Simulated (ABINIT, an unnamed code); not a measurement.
# AlGaP2 (zincblende [001] superlattice) (P-4m2): G0W0 on several meshes in ABINIT, part 2 of 2

Wanted: mesh dependence of G0W0 for AlGaP2 (zincblende [001] superlattice) (P-4m2).

ABINIT 10.8.3; LDA and many-body steps on it, plane waves. Known limits of the many-body steps: not at the basis limit; no spin-orbit coupling; coarse k mesh.

So far. Step 4 (4×4×4): The gap on the mesh goes from 1.44 eV to 2.27 eV, a correction of +0.83 eV. Step 5 (Empty states on the mesh, 2×2×2 mesh, 140 bands): On this mesh the gap is 1.440 eV.

The structure was built from a prototype and need not be the compound's stable phase.

**6. Screening, 2×2×2 mesh, 128 bands, screening to 176.9 eV**

This step: RPA screening on LDA, plane waves, norm-conserving pseudopotentials.

File run.abi:

```
acell 3*1.0 Angstrom
rprim 
  3.831797478269 -0.000000000000 -0.000000000000
  -0.000000000000 3.831797478269 0.000000000000
  -0.000000000000 0.000000000000 5.404841216857
ntypat 3
znucl 31 15 13
natom 4
typat 1 2 3 2
xred 
  0.000000000000 0.000000000000 0.125000000000
  0.500000000000 0.000000000000 0.374249172141
  0.500000000000 0.500000000000 0.625000000000
  0.000000000000 0.500000000000 0.875750827859
pp_dirpath "pseudos"
pseudos "Ga.upf, P.upf, Al.upf"
ecut 45
ngkpt 2 2 2
nshiftk 1
shiftk 0 0 0
kptopt 1
chksymbreak 0
istwfk *1
occopt 1
irdwfk 1
optdriver 3
nband 128
ecuteps 6.5
inclvkb 2
awtr 1
symchi 1
indata_prefix "in"
outdata_prefix "out"
tmpdata_prefix "tmp"
```

Launch:

```bash
> OMP_NUM_THREADS=1 mpirun -n 4 abinit run.abi > log
```

Numbers of over 12 decimals in the logs are rounded to 6 here.

Log:

```text
.Version 10.8.3 of ABINIT. v10.8.2 released Aug 2026.

 Symmetries : space group P-4 m 2 (#115); Bravais tP (primitive tetrag.)
[... echo of the input left out ...]
== DATASET  1 ==================================================================
-   mpi_nproc: 4, omp_nthreads: 1 (-1 if OMP is not activated)

--- !DatasetInfo
iteration_state: {dtset: 1, }
dimensions: {natom: 4, nkpt: 6, mband: 128, nsppol: 1, nspinor: 1, nspden: 1, mpw: 7774, }
cutoff_energies: {ecut:  45.0, pawecutdg:  -1.0, }
electrons: {nelect:   3.40000000E+01, charge:   0.00000000E+00, occopt:   1.00000000E+00, tsmear:   1.00000000E-02, }

 SCREENING: Calculation of the susceptibility and dielectric matrices

 Based on a program developped by R.W. Godby, V. Olevano, G. Onida, and L. Reining.
 Incorporated in ABINIT by V. Olevano, G.-M. Rignanese, and M. Torrent.
.Using double precision arithmetic ; gwpc =  8

[... cell and pseudopotentials left out ...]
--------------------------------------------------------------------------------

 ==== K-mesh for the wavefunctions ====
 Number of points in the irreducible wedge :     6
[... list of points left out ...]
 Together with  8 symmetry operations and time-reversal symmetry
 yields     8 points in the full Brillouin Zone.

 ==== Q-mesh for the screening function ====
 Number of points in the irreducible wedge :     6
[... list of points left out ...]
 Together with  8 symmetry operations and time-reversal symmetry
 yields     8 points in the full Brillouin Zone.

 setmesh: FFT mesh size selected  =    36x   36x   48
          total number of points  =        62208

 vcoul_init : cutoff-mode = AUXILIARY_FUNCTION
 q-points for optical limit:   1
     1)      0.000010    0.000020    0.000030

- screening: taking advantage of time-reversal symmetry
- Maximum band index for partially occupied states nbvw = 17
- Remaining bands to be divided among processors   nbcw = 111
- Number of bands treated by each node ~27

 Number of electrons calculated from density =   34.0000; Expected =   34.0000
 average of density, n =  0.063488
 r_s =    1.5550
 omega_plasma =   24.3054 [eV]

 calculating chi0 at frequencies [eV] :
  1    0.000000E+00    0.000000E+00
  2    0.000000E+00    2.430540E+01

--------------------------------------------------------------------------------
  q-point number  1        q = ( 0.000000, 0.000000, 0.000000) [r.l.u.]
--------------------------------------------------------------------------------
[... chi0 elements left out ...]
 For q-point:  0.000010 0.000020 0.000030
  dielectric constant =  21.9591
  dielectric constant without local fields =  24.4783

  Average fulfillment of the sum rule on Im[epsilon] for q-point    1 :     48.27  [%]
[... wings left out ...]
  q-point number  2        q = ( 0.500000, 0.000000, 0.000000) [r.l.u.]
--------------------------------------------------------------------------------
[... chi0 elements left out ...]
  Average fulfillment of the sum rule on Im[epsilon] for q-point    2 :     50.65  [%]

 [... 4 further q-points ...]
```

Numbers from this step:

```
ε∞ with local fields, on this mesh, along the program's q direction : 21.96
the same without local fields                                       : 24.48
plasma frequency                                                    : 24.31 eV
plane waves in the screening matrix                                 : 403
```

**7. 2×2×2**

This step: G0W0 on LDA, plane waves, norm-conserving pseudopotentials.

run.abi: that of step 6 with these lines changed.

```diff
@@ -25,8 +25,17 @@
 irdwfk 1
-optdriver 3
+optdriver 4
 nband 128
+gwcalctyp 0
+ecutsigx 45
+symsigma 1
+nkptgw 2
+kptgw 
+  0.0000000000 0.0000000000 0.0000000000
+  0.5000000000 0.5000000000 0.0000000000
+bdgw 
+  16 19
+  15 19
 ecuteps 6.5
-inclvkb 2
-awtr 1
-symchi 1
+irdscr 1
+ppmodel 1
 indata_prefix "in"
```

Log:

```text
.Version 10.8.3 of ABINIT. v10.8.2 released Aug 2026.

 Symmetries : space group P-4 m 2 (#115); Bravais tP (primitive tetrag.)
[... echo of the input left out ...]
== DATASET  1 ==================================================================
-   mpi_nproc: 4, omp_nthreads: 1 (-1 if OMP is not activated)

--- !DatasetInfo
iteration_state: {dtset: 1, }
dimensions: {natom: 4, nkpt: 6, mband: 128, nsppol: 1, nspinor: 1, nspden: 1, mpw: 7774, }
cutoff_energies: {ecut:  45.0, pawecutdg:  -1.0, }
electrons: {nelect:   3.40000000E+01, charge:   0.00000000E+00, occopt:   1.00000000E+00, tsmear:   1.00000000E-02, }

 SIGMA: Calculation of the GW corrections

 Based on a program developped by R.W. Godby, V. Olevano, G. Onida, and L. Reining.
 Incorporated in ABINIT by V. Olevano, G.-M. Rignanese, and M. Torrent.
.Using double precision arithmetic ; gwpc =  8

[... cell and pseudopotentials left out ...]
--------------------------------------------------------------------------------

 ==== K-mesh for the wavefunctions ====
 Number of points in the irreducible wedge :     6
[... list of points left out ...]
 Together with  8 symmetry operations and time-reversal symmetry
 yields     8 points in the full Brillouin Zone.

 ==== Q-mesh for screening function ====
 Number of points in the irreducible wedge :     6
[... list of points left out ...]
 Together with  8 symmetry operations and time-reversal symmetry
 yields     8 points in the full Brillouin Zone.

 vcoul_init : cutoff-mode = AUXILIARY_FUNCTION
 q-points for optical limit:   1
     1)      0.000010    0.000020    0.000030
 setmesh: FFT mesh size selected  =    45x   45x   64
          total number of points  =       129600

 Number of electrons calculated from density =   34.0000; Expected =   34.0000
[...]
number of omega for Sigma on real axis              0
 max omega for Sigma on real axis  [eV]           0.00
 zcut for avoiding poles [eV]                     0.10

 EPSILON^-1 parameters (SCR file):
 dimension of the eps^-1 matrix on file            403
 dimension of the eps^-1 matrix used               403
 number of plane-waves for wavefunctions          7731
 number of bands                                   128
 number of q-points in IBZ                           6
 number of frequencies                               2
 number of real frequencies                          1
 number of imag frequencies                          1

 matrix elements of self-energy operator (all in [eV])

 Perturbative Calculation

--- !SelfEnergy_ee
iteration_state: {dtset: 1, }
kpoint     : [   0.000,    0.000,    0.000, ]
spin       : 1
KS_gap     :    1.495
QP_gap     :    2.275
Delta_QP_KS:    0.780
data: !SigmaeeData |
     Band     E0 <VxcDFT>   SigX SigC(E0)      Z dSigC/dE  Sig(E)    E-E0       E
       16   4.796 -12.653 -14.925   1.787   0.779  -0.283 -13.031  -0.378   4.418
       17   4.796 -12.653 -14.925   1.787   0.779  -0.283 -13.031  -0.378   4.418
       18   6.291  -9.495  -5.016  -3.979   0.803  -0.245  -9.093   0.402   6.693
[...]
--- !SelfEnergy_ee
iteration_state: {dtset: 1, }
kpoint     : [   0.500,    0.500,    0.000, ]
spin       : 1
KS_gap     :    3.850
QP_gap     :    4.726
Delta_QP_KS:    0.876
data: !SigmaeeData |
     Band     E0 <VxcDFT>   SigX SigC(E0)      Z dSigC/dE  Sig(E)    E-E0       E
[...]
18   6.236  -9.262  -5.077  -3.734   0.808  -0.238  -8.897   0.365   6.600
       19   6.236  -9.262  -5.077  -3.734   0.808  -0.238  -8.897   0.365   6.600

== END DATASET(S) ==============================================================
================================================================================

 -outvars: echo values of variables after computation  --------
           etotal      0.0000000000E+00
            nband         128
             nkpt           6
          spgroup         115
 [... the other variables as echoed above ...]

 Calculation completed.
```

This step gave:

```
G0W0 gap on the points computed              : 2.182 eV
starting gap on the mesh                     : 1.440 eV
k of the valence top                         : 0, 0, 0
k of the conduction bottom                   : 0.5, 0.5, 0
Z at the valence top                         : 0.779
Z at the conduction bottom                   : 0.808
least direct G0W0 gap on the computed points : 2.275 eV
```

Against G0W0 in ABINIT (4×4×4 mesh, 128 bands, screening to 176.9 eV, Godby-Needs plasmon pole), the gap moves by −0.088 eV.

**8. The runs together**

```tsv
run	mesh	bands	screening cutoff (eV)	DFT gap (eV)	gap on the mesh (eV)	direct (eV)	ε∞ used
4×4×4	4×4×4	128	176.9	1.440	2.270	2.317	11.06
2×2×2	2×2×2	128	176.9	1.440	2.182	2.275	21.96
```

**9. What came out**

| Item | Value |
| --- | --- |
| 4×4×4 | 2.270 eV |
| 2×2×2 | 2.182 eV |
| known limits | not at the basis limit; no spin-orbit coupling; coarse k mesh |

**Reading.** 2×2×2: −0.088 eV against 4×4×4. Bands and cutoff are finite, so the gap is not at the basis limit. The miss can reach some tenths of an eV and take either sign; the mesh is an error of its own. In the G0W0 runs levels were corrected at 2 k points alone, so a gap called «on the mesh» is the least over those, and an edge elsewhere would be missed. The 4×4×4 mesh is coarse for this cell, which bears on the long-range parts of exchange and screening. The many-body steps are scalar-relativistic: spin-orbit coupling is not in them.

[Paths, hosts, dates, memory and timing lines, banners, echoed tables and standing remarks are left out of the program output.]

[Logs are printed without paths, hosts, clocks, repeated set-up lines and the standing remarks that a program may print on its own settings, such as how far it seeks lower states.]

[Runs of the session that timed out or met a known fault of the program may be left out.]

[Hosts, paths, dates, database ids (printed as entryN), source tags and the programs' standing remarks are cut or masked in the printed files.]

[G0W0 gaps are taken among the corrected bands and points alone; a level outside them can change the order at an edge.]

[Where the unnamed code stands beside ABINIT at settings called matched, ABINIT's density can come from a denser mesh and the files from another edition; pairs whose starting gaps differed by over 0.03 eV were left out, so agreement reads better than it is.]
